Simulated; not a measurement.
# PtSe2 on HfS2: bands of a van der Waals stack, part 2 of 4

On which sheet do the band edges of PtSe2 on HfS2 lie?

DFT, PBEsol, plane-wave PAW, default files, scalar-relativistic (the session's first sound run).

So far: Set-up; Relaxing the atoms.

### Step 3. Effective bands

The two sheets share one cell, so nothing needs unfolding; each state is weighed by the sheet it lies on.

Contents of input.yaml:

```yaml
crystal:
  lattice:
    - [3.68183209, 0.0, 0.0]
    - [-1.840916045, 3.1885601224, 0.0]
    - [0.0, 0.0, 22.5398062442]
  atoms:
    - { symbol: Se, position: [0.6666666667, 0.3333333333, 0.6940263231] }
    - { symbol: Pt, position: [0.0, 0.0, 0.6363075047] }
    - { symbol: Se, position: [0.3333333333, 0.6666666667, 0.5788114553] }
    - { symbol: S, position: [0.3333333333, 0.6666666667, 0.4328342935] }
    - { symbol: Hf, position: [0.0, 0.0, 0.3709857127] }
    - { symbol: S, position: [0.6666666667, 0.3333333333, 0.3088498637] }
kpoints:
  mp_grid: { grid: [12, 12, 1] }
scf:
  occupations: { method: fermi_dirac, width: 0.02 }
  n_extra_bands: 8
hamiltonian:
  xc: pbesol
  pseudopotentials: { kind: paw }
output:
  forces: true
  write_potential: true
  volumetric_format: []
  efg: { contact_densities: true }
  dos:
    projected: true
    de: 0.05
    e_range: [-30, 12]
    method: { smearing: { sigma: 0.12, scheme: gaussian } }
  eigenstates:
    kpoints:
      - [-0.33333333, -0.33333333, 0.0]
      - [-0.36666667, -0.31666667, 0.0]
      - [-0.4, -0.3, 0.0]
      - [-0.43333333, -0.28333333, 0.0]
      - [-0.46666667, -0.26666667, 0.0]
      - [0.5, -0.25, 0.0]
      # [... 40 more points ...]
      - [-0.36666667, -0.36666667, 0.0]
      - [-0.35, -0.35, 0.0]
    e_range: [-6.0, 4.0]
    unfold:
      supercell_matrix: [[1, 1, 0], [-1, 0, 0], [0, 0, 1]]
      layers: { axis: 3, edges: [0.01, 0.50727, 0.99] }
efield:
  axis: 3
  dipole_correction: true
```

Launch:

```sh
> dft run input.yaml --threads 8 --pin off --max-ram 14336MiB --backend cpu --events-out ev --progress --plain --runs-dir out
```

Numbers of over 12 decimals in the logs are rounded to 6 here.

The log of the run:

```text
[...]
Hf, Pt: output.efg is read without spin–orbit coupling, which moves field gradients at and beside such atoms by some per cent and up to a factor of two; PAW files take it under magnetization.noncollinear and magnetization.spin_orbit
[...]
Crystal: 6 atoms, lattice volume = 264.612 Å³
Basis set: ecut = 420 eV, 5163 PW (Γ), exchange–correlation on 50×50×320 points (8 copies of the dense FFT grid, shifted against one another)
Bands: 52, of which v1, the nominal top of the filled ones, is band 44 counted from 1 (43 counted from 0)
Symmetry: 6 space group operations
[...]
k-points: 19 of 144 (time reversal used)
[...]
SCF iter   1: F=—  HF=-40605.830448 eV  |F-HF|=—  |Δ(HF+E_count)|=         —  Δρ=3.39e-3  dr2=6.29e-2  ethr=1.77e-3  p=0.041 e·Å  D=2.80e-2 V/Å  ΔV_dip=-0.63 eV  dr2_dipole=7.96e-3  V_vac-E_F(+/−)=5.03/5.66 eV  ⟨swp⟩=8.5  Hψ=3968  notcnv=0
[...]
SCF iter  10: F=-40605.821104 eV  HF=-40605.821104 eV  |F-HF|=1.91e-8  |Δ(HF+E_count)|=   7.05e-8  Δρ=2.71e-6  dr2=4.16e-8  ethr=1.14e-10  p=0.019 e·Å  D=1.31e-2 V/Å  ΔV_dip=-0.29 eV  dr2_dipole=3.36e-12  V_vac-E_F(+/−)=5.18/5.48 eV  ⟨swp⟩=10.6  Hψ=7002  notcnv=0
SCF 1 converged in 10 iterations: F = -40605.821104 eV  dr2 = 4.16e-8
[...]
NSCF: frozen V_eff on 48 k-points
efield: sawtooth ramp at fractional position 0.9514 (kept from the solve that this one continues, or follows in the run), width 0.1000; the density the first Hamiltonian is built on has a dipole p = 0.019 e·Å; the dipole correction subtracts the counter field D = 1.31e-2 V/Å, which shifts the + side's vacuum level by -0.29 eV against the − side's; the planar-averaged density in the ramp window peaks in size at 1.0e-5 e/Å³
[...]
SCF converged after 10 iterations
Free energy (F): -40605.821104 eV
[...]
Internal energy: -40605.821104 eV  (E = F + TS)
E sigma→0 (E₀):  -40605.821104 eV
Fermi energy:    2.650336 eV
Dipole field:    D = 0.013078 V/Å  (p = 0.019125 e·Å, saw-weighted, corrected)
Work function:   Φ+ = 5.1809 eV   Φ− = 5.4758 eV
[...]
--- Forces (eV/Å), atoms counted from 1 ---
  atom   1  Se     0.00000000    -0.00000000     0.08421494
  atom   2  Pt     0.00000000     0.00000000     0.06783321
  atom   3  Se    -0.00000000     0.00000000     0.02457109
  atom   4  S      0.00000000     0.00000000    -0.01580995
  atom   5  Hf     0.00000000    -0.00000000    -0.08568095
  atom   6  S      0.00000000    -0.00000000    -0.07512841
  max |Σ_I F_I| component: 6.09e-8 eV/Å
--- PAW observables at the nuclei: V_zz in 10²¹ V/m², potentials from the cell's mean, atoms counted from 1 ---
  atom   1  Se V_zz =    -9.709911   η = 0.0000   by run symmetry: allowed
            electrostatic potential = -4703.587493 V   contact ρ = 262405.542508 e/Å³
  atom   2  Pt V_zz =    +8.985357   η = 0.0000   by run symmetry: allowed
            electrostatic potential = -16103.115608 V   contact ρ = 12069404.387895 e/Å³
  atom   3  Se V_zz =    -7.509199   η = 0.0000   by run symmetry: allowed
            electrostatic potential = -4703.562610 V   contact ρ = 262407.512815 e/Å³
  atom   4  S  V_zz =    -0.444020   η = 0.0000   by run symmetry: allowed
            electrostatic potential = -1628.283460 V   contact ρ = 19700.422267 e/Å³
  atom   5  Hf V_zz =    -0.122908   η = 0.0000   by run symmetry: allowed
            electrostatic potential = -14165.702465 V   contact ρ = 7519048.778320 e/Å³
  atom   6  S  V_zz =    -1.244116   η = 0.0000   by run symmetry: allowed
            electrostatic potential = -1628.381728 V   contact ρ = 19700.304788 e/Å³
--- Band table (eV; the first three rows and the last of 19) ---
  k-point 0: bands = [... 40 lower, 1.5829, 1.8461, 2.1126, 2.1126, 3.6241, 3.6241, 4.5565, 5.2177, ... 4 higher]
  k-point 1: bands = [... 40 lower, 1.3841, 1.8778, 2.1158, 2.1597, 3.6729, 3.8771, 4.6681, 4.7432, ... 4 higher]
  k-point 2: bands = [... 40 lower, 1.0571, 1.9002, 2.0409, 2.2362, 3.5587, 3.8156, 4.3954, 4.8691, ... 4 higher]
  k-point 18: bands = [... 40 lower, -0.0784, -0.0260, 1.1144, 1.2433, 3.9197, 3.9549, 4.2255, 5.2797, ... 4 higher]
```

The job ended after 12 s (8 threads of Arm Neoverse V2, shared host; peak memory 1.3 GiB).

In the SCF lines HF is the Harris–Foulkes energy and dr2 the Hartree energy of the density residual, in eV; the loop may stop once dr2 is under the threshold and the program's other checks hold. Hψ counts applications of the Hamiltonian.

Numbers from this step:

```
free energy                                                         : -40605.8211 eV
gap on the k-mesh                                                   : 0.7946 eV
zero of energy                                                      : valence-band maximum
share of occupied states in no projected shell                      : 0.0066 of the occupied states in the window
ionisation potential, upper face                                    : 5.566 eV
upper vacuum level less the lowest empty level (Kohn–Sham affinity) : 4.801 eV
ionisation potential, lower face                                    : 5.861 eV
gap on the path                                                     : 0.7655 eV
```

A(k,E), total over k along the path and E. Zero: valence-band maximum.

Ten even steps from '0' (0.18 eV⁻¹) to '9' (5.73 eV⁻¹), each cell a mean:
```
113321001454245544433334311111
113443323233333233211332343211
554445676521112410012100013555
432224555554444332220000003434
001111000012321234311000121000
000000000000000001122222200000
000000000000000000000000000000
000001233444444442100000000000
000122236666776665420000000000
112111442126763223532100000111
531124433454345443343321124445
123344213453334434455433443221
113442122333333411246787632211
655533334310001242113568664456
999765442000000023334578989999
333444321123332224557876776433
112333345888888865664333343321
666333467543334554333333345676
877789985210001246433333445678
443454212232222222542234333334
135443321111111112356532212441
553334555432223455544443455345
```
Columns: k along the path (Å⁻¹) from 0 to 2.69; rows upwards: E (eV) from -5.29 to 2.82.

A(k,E), top over k along the path and E. Zero: valence-band maximum.

Ten even steps from '0' (0.07 eV⁻¹) to '9' (3.99 eV⁻¹), each cell a mean:
```
000000000344244333233455410000
012321113331003111212443464200
342223442310001300023100024443
543234543100000132220000001345
011221000000000012100000000000
000000000000000000000000000000
000000000000000000000000000000
000001334555555543100000000000
000233248777777787420000000000
123211452112221124643100001111
642124421112221111354321135566
233334200123232100134422454322
011342000232223200013465421100
223531123310001232112568532222
666433331000000012334578987766
432111000124442111123532342334
111000013676567644443111132111
654322366310001242111111125556
345677641000000023223344555443
011233210000000002332245444310
124444431100000112455533221331
765445677643334577654333334466
```
Columns: k along the path (Å⁻¹) from 0 to 2.69; rows upwards: E (eV) from -5.29 to 2.82.

A(k,E), bottom over k along the path and E. Zero: valence-band maximum.

Ten even steps from '0' (0.06 eV⁻¹) to '9' (3.32 eV⁻¹), each cell a mean:
```
234431001341113434421000001222
122344421124443242100000000111
444455677421113420000000001344
111112335798777421100000013211
000000000124543334321100131000
000000000000000001234444310000
000000000000000000000011000000
000000011110001111000000000000
000000000012321101100000000000
000000100128983100111000000000
000012234575247653221111110000
001222225662125556544223211000
123321243422322412356776633211
874223424200000131011233465578
888765342000000023112223346888
123576532111111125778877788421
113555555567876554554445433411
355322334554445543444444444453
975557886311111356532111123579
654454212443334432341000001146
123310000011211000024100001431
000000000000000000001432344100
```
Columns: k along the path (Å⁻¹) from 0 to 2.69; rows upwards: E (eV) from -5.29 to 2.82.

Peaks of A(k,E) at the labelled points: for each region the eleven nearest the zero at most, each over 6 % of that point's highest, and the highest may be left out; weight and spread sum the levels within three half widths or 0.3 eV, so near peaks share levels. Peaks of the spectral function, the first 40 of 62 rows:

| point | weight on | E (eV) | A (1/eV) | weight near the peak | rms spread of levels (eV) |
| --- | --- | --- | --- | --- | --- |
| K | total | -5.25 | 4.42 | 2 | 0.011 |
| K | total | -4.35 | 3.404 | 3 | 0.151 |
| K | total | -4.05 | 5.537 | 5 | 0.241 |
| K | total | -3.77 | 4.945 | 4 | 0.164 |
| K | total | -2.35 | 6.38 | 5 | 0.18 |
| K | total | -1.07 | 3.762 | 2 | 0.064 |
| K | total | 1.71 | 4.73 | 3 | 0.137 |
| K | top | -5.25 | 4.259 | 1.993 | 0.011 |
| K | top | -3.73 | 3.474 | 1.901 | 0.104 |
| K | top | -2.73 | 3.001 | 2.04 | 0.123 |
| K | top | -2.57 | 2.966 | 2.199 | 0.154 |
| K | top | -1.07 | 3.486 | 1.903 | 0.064 |
| K | top | 1.69 | 4.054 | 1.932 | 0.021 |
| K | bottom | -4.35 | 2.946 | 2.807 | 0.152 |
| K | bottom | -4.07 | 4.356 | 3.094 | 0.182 |
| K | bottom | -2.33 | 4.891 | 2.801 | 0.085 |
| K | bottom | -1.01 | 0.305 | 0.097 | 0.017 |
| K | bottom | 1.99 | 2.236 | 1.068 | 0.071 |
| Γ | total | -4.55 | 2.423 | 1 | 0 |
| Γ | total | -3.37 | 5.394 | 4 | 0.137 |
| Γ | total | -3.13 | 5.393 | 4 | 0.137 |
| Γ | total | -1.77 | 2.534 | 1 | 0 |
| Γ | total | -1.25 | 2.754 | 1 | 0 |
| Γ | total | -0.65 | 5.338 | 3 | 0.124 |
| Γ | total | -0.39 | 4.347 | 5 | 0.237 |
| Γ | total | -0.13 | 5.219 | 3 | 0.126 |
| Γ | total | 1.39 | 4.432 | 2 | 0 |
| Γ | total | 2.31 | 2.481 | 1 | 0 |
| Γ | top | -4.55 | 0.436 | 0.103 | 0 |
| Γ | top | -3.11 | 4.303 | 2.001 | 0.005 |
| Γ | top | -1.77 | 1.126 | 0.411 | 0 |
| Γ | top | -1.25 | 2.047 | 0.86 | 0 |
| Γ | top | -0.13 | 4.621 | 2.665 | 0.117 |
| Γ | bottom | -4.55 | 1.986 | 0.897 | 0 |
| Γ | bottom | -3.39 | 4.307 | 1.999 | 0.002 |
| Γ | bottom | -1.77 | 1.408 | 0.589 | 0 |
| Γ | bottom | -0.65 | 4.447 | 2.292 | 0.09 |
| Γ | bottom | 1.39 | 4.326 | 1.999 | 0 |
| Γ | bottom | 2.31 | 2.205 | 0.98 | 0 |
| M | total | -4.27 | 3.402 | 2 | 0.095 |

The DOS has structure finer than the step of the table below, so its rows give means over 0.5 eV, whole bins alone (the curve runs from -16.2 to 4.74 eV). Peaks (eV: height): total -12.36: 51.7, -2.46: 10.8; Hf 4f -12.36: 48.8; S 3p -3.76: 3.19, -3.06: 3.70, -1.96: 3.03, -1.16: 2.81; Pt 5d -5.16: 3.77, -3.86: 2.60, -2.46: 5.50, 2.24: 1.25; Se 4p -5.16: 2.73, -1.26: 2.19, -0.26: 2.61, 2.24: 2.85.

* holds the states left over by the projection beside any projected weight of its own, shared among the starred shells. The DOS by E, zero at the valence-band maximum; means over each step; 7 of 12 lines; values in states/eV/cell:

| E (eV) | total | Hf 4f | S 3p | Pt 5d | Se 4p | S 3s | Se 4s |
| --- | --- | --- | --- | --- | --- | --- | --- |
| -15.0 | 0 | 0 | 0 | 0 | 0 | 0 | 1.4e-5 |
| -14.5 | 0.210 | 0 | 1.4e-4 | 0.00118 | 0.00709 | 5.0e-4 | 0.133 |
| -14.0 | 0.719 | 0 | 5.2e-4 | 0.00478 | 0.0305 | 0.00218 | 0.487 |
| -13.5 | 1.13 | 0.00232 | 0.00482 | 0.0159 | 0.0424 | 0.149 | 0.675 |
| -13.0 | 3.16 | 0.200 | 0.0193 | 0.154 | 0.0552 | 0.654 | 1.68 |
| -12.5 | 30.5 | 24.3 | 0.0524 | 0.351 | 0.0401 | 1.66 | 3.67 |
| -12.0 | 6.80 | 3.21 | 0.0301 | 0.00683 | 0.00779 | 2.84 | 0.0610 |
| -11.5 | 1.49 | 0.283 | 0.00978 | 8.2e-4 | 0.00246 | 1.06 | 0.00833 |
| -11.0 | 0 | 0 | 0 | 0 | 0 | 0 | 0 |
| -10.5 | 0 | 0 | 0 | 0 | 0 | 0 | 0 |
| -10.0 | 0 | 0 | 0 | 0 | 0 | 0 | 0 |
| -9.5 | 0 | 0 | 0 | 0 | 0 | 0 | 0 |
| -9.0 | 0 | 0 | 0 | 0 | 0 | 0 | 0 |
| -8.5 | 0 | 0 | 0 | 0 | 0 | 0 | 0 |
| -8.0 | 0 | 0 | 0 | 0 | 0 | 0 | 0 |
| -7.5 | 0 | 0 | 0 | 0 | 0 | 0 | 0 |
| -7.0 | 8.6e-4 | 0 | 0 | 2.2e-4 | 4.6e-4 | 0 | 1.5e-5 |
| -6.5 | 0.546 | 0 | 0.00120 | 0.137 | 0.293 | 3.5e-5 | 0.0124 |
| -6.0 | 1.37 | 0 | 0.00396 | 0.351 | 0.728 | 1.1e-4 | 0.0406 |
| -5.5 | 3.88 | 7.3e-5 | 0.179 | 1.83 | 1.54 | 0.00601 | 0.0828 |
| -5.0 | 5.91 | 5.5e-4 | 0.800 | 2.40 | 1.95 | 0.0343 | 0.122 |
| -4.5 | 3.89 | 0.00102 | 1.13 | 0.952 | 0.969 | 0.0899 | 0.0744 |
| -4.0 | 7.37 | 0.00113 | 2.52 | 1.94 | 1.63 | 0.112 | 0.130 |
| -3.5 | 5.16 | 8.9e-4 | 1.76 | 1.80 | 0.727 | 0.0228 | 0.0702 |
| -3.0 | 6.04 | 0.00236 | 3.18 | 1.03 | 0.331 | 0.0559 | 0.0220 |
| -2.5 | 7.36 | 0.00227 | 2.14 | 3.20 | 1.02 | 0.0901 | 0.105 |
| -2.0 | 4.70 | 0.00437 | 2.47 | 0.769 | 0.908 | 0.0432 | 0.0642 |
| -1.5 | 4.63 | 0.00397 | 2.00 | 0.761 | 1.49 | 0.0245 | 0.0445 |
| -1.0 | 4.12 | 0.00297 | 1.35 | 0.825 | 1.70 | 0.0179 | 0.0357 |
| -0.5 | 3.10 | 5.4e-4 | 0.247 | 0.677 | 2.06 | 0.00732 | 0.0142 |
| 0.0 | 1.93 | 4.6e-4 | 0.211 | 0.193 | 1.45 | 0.00527 | 0.00358 |
| 0.5 | 0.0773 | 0 | 0.0145 | 9.8e-4 | 0.00378 | 0.00219 | 2.2e-4 |
| 1.0 | 1.39 | 1.7e-4 | 0.248 | 0.0460 | 0.0788 | 0.0270 | 0.00825 |
| 1.5 | 4.29 | 4.7e-4 | 0.328 | 0.686 | 1.39 | 0.0277 | 0.0670 |
| 2.0 | 4.09 | 4.9e-4 | 0.257 | 0.743 | 1.64 | 0.0132 | 0.0731 |
| 2.5 | 4.05 | 4.9e-4 | 0.330 | 0.752 | 1.82 | 0.0121 | 0.0444 |
| 3.0 | 3.46 | 7.1e-4 | 0.527 | 0.0897 | 0.249 | 0.00693 | 9.1e-4 |
| 3.5 | 2.65 | 3.2e-4 | 0.274 | 0.00359 | 0.0137 | 0.00486 | 4.5e-4 |
| 4.0 | 0.0658 | 0 | 0.0149 | 1.3e-4 | 5.2e-4 | 0.00448 | 5.3e-5 |

Sums over each group's atoms; a table of it gives point samples, which can step over narrow peaks. Table of DOS of the group by E, zero at the valence-band maximum; 7 of 9 lines; values in states/eV:

| E (eV) | lower: Hf 4f | lower: S 3p | upper: Pt 5d | upper: Se 4p | lower: S 3s | upper: Se 4s | lower: Hf 5d |
| --- | --- | --- | --- | --- | --- | --- | --- |
| -15 | 0 | 0 | 0 | 0 | 0 | 0 | 0 |
| -14 | 0 | 5.3e-4 | 0.00483 | 0.0318 | 0.00223 | 0.504 | 1.5e-4 |
| -13 | 0.0955 | 0.0192 | 0.145 | 0.0563 | 0.622 | 1.58 | 0.0172 |
| -12 | 1.61 | 0.0270 | 0.00621 | 0.00771 | 2.79 | 0.0491 | 0.540 |
| -11 | 0 | 0 | 0 | 0 | 0 | 0 | 0 |
| -10 | 0 | 0 | 0 | 0 | 0 | 0 | 0 |
| -9 | 0 | 0 | 0 | 0 | 0 | 0 | 0 |
| -8 | 0 | 0 | 0 | 0 | 0 | 0 | 0 |
| -7 | 0 | 0 | 4.6e-6 | 9.8e-6 | 0 | 0 | 0 |
| -6 | 0 | 0.00389 | 0.361 | 0.764 | 1.1e-4 | 0.0423 | 7.3e-4 |
| -5 | 5.6e-4 | 0.803 | 2.42 | 1.94 | 0.0351 | 0.127 | 0.276 |
| -4 | 0.00115 | 2.59 | 2.02 | 1.73 | 0.113 | 0.134 | 0.820 |
| -3 | 0.00251 | 3.37 | 0.893 | 0.320 | 0.0571 | 0.0227 | 1.36 |
| -2 | 0.00458 | 2.62 | 0.672 | 0.886 | 0.0452 | 0.0615 | 0.282 |
| -1 | 0.00278 | 1.26 | 0.785 | 1.60 | 0.0167 | 0.0335 | 0.0908 |
| 0 | 5.2e-4 | 0.238 | 0.175 | 1.47 | 0.00562 | 0.00309 | 0.0328 |
| 1 | 1.8e-4 | 0.274 | 0.0360 | 0.0579 | 0.0292 | 0.00747 | 0.934 |
| 2 | 4.7e-4 | 0.240 | 0.677 | 1.49 | 0.0112 | 0.0682 | 1.15 |
| 3 | 7.1e-4 | 0.528 | 0.0782 | 0.218 | 0.00616 | 8.4e-4 | 2.21 |
| 4 | 0 | 0.00303 | 1.8e-5 | 4.9e-5 | 8.9e-4 | 7.5e-6 | 0.00641 |

This run's widths, added to any smearing of the DOS itself: Gaussian 0.2 eV, Lorentzian 0.05 eV plus 0.08 an eV of depth. Table of intensity by binding energy, zero at the valence-band maximum; values in % of the maximum within 13 eV:

| binding energy (eV) | 21.2 eV | 100 eV | 900 eV | 1486.7 eV | 5414.7 eV |
| --- | --- | --- | --- | --- | --- |
| -1.0 | 1.60 | 1.07 | 0.497 | 0.611 | 1.12 |
| -0.5 | 3.02 | 1.69 | 0.753 | 0.930 | 1.72 |
| 0.0 | 50.4 | 14.8 | 7.68 | 9.06 | 15.8 |
| 0.5 | 76.1 | 32.2 | 12.8 | 16.0 | 30.2 |
| 1.0 | 69.8 | 35.5 | 13.1 | 16.8 | 33.3 |
| 1.5 | 66.1 | 35.2 | 12.8 | 16.5 | 33.0 |
| 2.0 | 56.5 | 40.2 | 13.0 | 17.6 | 37.6 |
| 2.5 | 94.8 | 94.7 | 25.7 | 37.2 | 84.4 |
| 3.0 | 51.1 | 45.0 | 13.7 | 19.6 | 44.3 |
| 3.5 | 67.1 | 60.1 | 17.3 | 24.7 | 55.3 |
| 4.0 | 83.5 | 63.4 | 19.7 | 27.2 | 59.6 |
| 4.5 | 62.2 | 46.0 | 14.6 | 20.1 | 44.0 |
| 5.0 | 86.8 | 67.7 | 20.4 | 28.2 | 61.7 |
| 5.5 | 71.3 | 55.0 | 16.7 | 23.0 | 49.8 |
| 6.0 | 34.0 | 22.6 | 7.86 | 10.4 | 22.0 |
| 6.5 | 15.9 | 10.4 | 4.14 | 5.28 | 10.6 |
| 7.0 | 5.96 | 4.49 | 2.31 | 2.78 | 4.95 |
| 7.5 | 3.18 | 2.81 | 1.95 | 2.22 | 3.49 |
| 8.0 | 2.08 | 2.18 | 2.01 | 2.20 | 3.10 |
| 8.5 | 1.49 | 1.94 | 2.31 | 2.45 | 3.17 |
| 9.0 | 1.13 | 1.93 | 2.84 | 2.96 | 3.59 |
| 9.5 | 0.891 | 2.13 | 3.74 | 3.85 | 4.45 |
| 10.0 | 0.723 | 2.60 | 5.28 | 5.39 | 6.02 |
| 10.5 | 0.600 | 3.54 | 8.17 | 8.30 | 9.06 |
| 11.0 | - | 5.53 | 14.4 | 14.6 | 15.7 |
| 11.5 | - | 10.3 | 30.4 | 30.7 | 32.7 |
| 12.0 | - | 22.5 | 69.3 | 69.4 | 68.3 |
| 12.5 | - | 41.2 | 97.5 | 97.7 | 99.3 |
| 13.0 | - | 34.0 | 52.1 | 53.4 | 66.0 |
| 13.5 | - | 20.1 | 23.9 | 24.9 | 35.6 |
| 14.0 | - | 12.3 | 12.9 | 13.5 | 20.9 |
| 14.5 | - | 7.21 | 7.68 | 8.07 | 12.3 |
| 15.0 | - | 4.08 | 4.90 | 5.11 | 7.28 |
| 15.5 | - | 2.57 | 3.39 | 3.51 | 4.74 |
| 16.0 | - | 1.79 | 2.49 | 2.57 | 3.37 |

Maxima picked by a test of local sharpness, so broad peaks and shoulders can be missing; peaks within 0.45 eV of a curve's cut are left out. Valence peaks, by row:

| photon energy (eV) | binding energy (eV) | height (% of the maximum within 13 eV) | main shell | its share (%) |
| --- | --- | --- | --- | --- |
| 21.2 | 5.186 | 92.74 | Se 4p | 50.97 |
| 21.2 | 3.886 | 85.85 | Se 4p | 47.49 |
| 21.2 | 2.436 | 100 | Pt 5d | 62.99 |
| 21.2 | 1.236 | 82.94 | Se 4p | 69.92 |
| 21.2 | 0.3359 | 85.89 | Se 4p | 83.41 |
| 100 | 12.64 | 42.61 | Se 4s | 76.85 |
| 100 | 5.186 | 73.37 | Pt 5d | 86.27 |
| 100 | 3.836 | 67 | Pt 5d | 84.38 |
| 100 | 2.436 | 100 | Pt 5d | 91.32 |
| 100 | 1.236 | 41.38 | Pt 5d | 72.22 |
| 100 | 0.7359 | 34.21 | Pt 5d | 74.75 |
| 900 | 12.39 | 100 | Hf 4f | 90.03 |
| 900 | 5.186 | 21.76 | Pt 5d | 65.79 |
| 900 | 3.886 | 20.47 | Pt 5d | 62.1 |
| 900 | 2.436 | 27.04 | Pt 5d | 76.41 |
| 900 | 1.236 | 15.51 | Se 4p | 45.12 |
| 900 | 0.3359 | 13.57 | Se 4p | 63.76 |
| 1487 | 12.44 | 100 | Hf 4f | 86.25 |
| 1487 | 5.186 | 30.24 | Pt 5d | 72.94 |
| 1487 | 3.886 | 28.37 | Pt 5d | 69.03 |
| 1487 | 2.436 | 39.08 | Pt 5d | 81.46 |
| 1487 | 1.236 | 19.77 | Pt 5d | 52.7 |
| 1487 | 0.3359 | 16.57 | Se 4p | 55.46 |
| 5415 | 12.49 | 100 | Hf 4f | 52.76 |
| 5415 | 5.136 | 65.97 | Pt 5d | 77.99 |
| 5415 | 3.836 | 62.49 | Pt 5d | 73.81 |
| 5415 | 2.436 | 88.86 | Pt 5d | 83.85 |
| 5415 | 1.236 | 38.92 | Pt 5d | 62.64 |
| 5415 | 0.7359 | 31.75 | Pt 5d | 65.71 |
| 5415 | 0.3859 | 30.64 | Pt 5d | 54.76 |

From the valence-band maximum. Table of planar mean, electrostatic potential by z:

| z (Å) | planar mean, electrostatic potential (eV) |
| --- | --- |
| 0.0 | 5.71 |
| 0.5 | 5.78 |
| 1.0 | 5.84 |
| 1.5 | 5.86 |
| 2.0 | 5.86 |
| 2.5 | 5.86 |
| 3.0 | 5.86 |
| 3.5 | 5.86 |
| 4.0 | 5.86 |
| 4.5 | 5.85 |
| 5.0 | 5.78 |
| 5.5 | 5.48 |
| 6.0 | 3.91 |
| 6.5 | -1.89 |
| 7.0 | -5.49 |
| 7.5 | -6.70 |
| 8.0 | -8.96 |
| 8.5 | -9.83 |
| 9.0 | -7.44 |
| 9.5 | -6.37 |
| 10.0 | -4.16 |
| 10.5 | 1.72 |
| 11.0 | 4.77 |
| 11.5 | 4.97 |
| 12.0 | 3.43 |
| 12.5 | -1.27 |
| 13.0 | -3.17 |
| 13.5 | -5.97 |
| 14.0 | -11.3 |
| 14.5 | -12.5 |
| 15.0 | -8.16 |
| 15.5 | -3.73 |
| 16.0 | -2.20 |
| 16.5 | 1.78 |
| 17.0 | 4.74 |
| 17.5 | 5.37 |
| 18.0 | 5.52 |
| 18.5 | 5.55 |
| 19.0 | 5.56 |
| 19.5 | 5.57 |
| 20.0 | 5.57 |
| 20.5 | 5.57 |
| 21.0 | 5.57 |
| 21.5 | 5.58 |
| 22.0 | 5.64 |

(Continued in part 3 of 4.)

[Logs are printed without paths, hosts, clocks, repeated set-up lines and the standing remarks that a program may print on its own settings, such as how far it seeks lower states.]

[Hosts, paths, dates, database ids (printed as entryN), source tags and the programs' standing remarks are cut or masked in the printed files.]

[Maps of the electrostatic potential energy from the program leave out the sawtooth potential of an applied field or a dipole correction, so their vacuum need not be flat; work functions include it.]
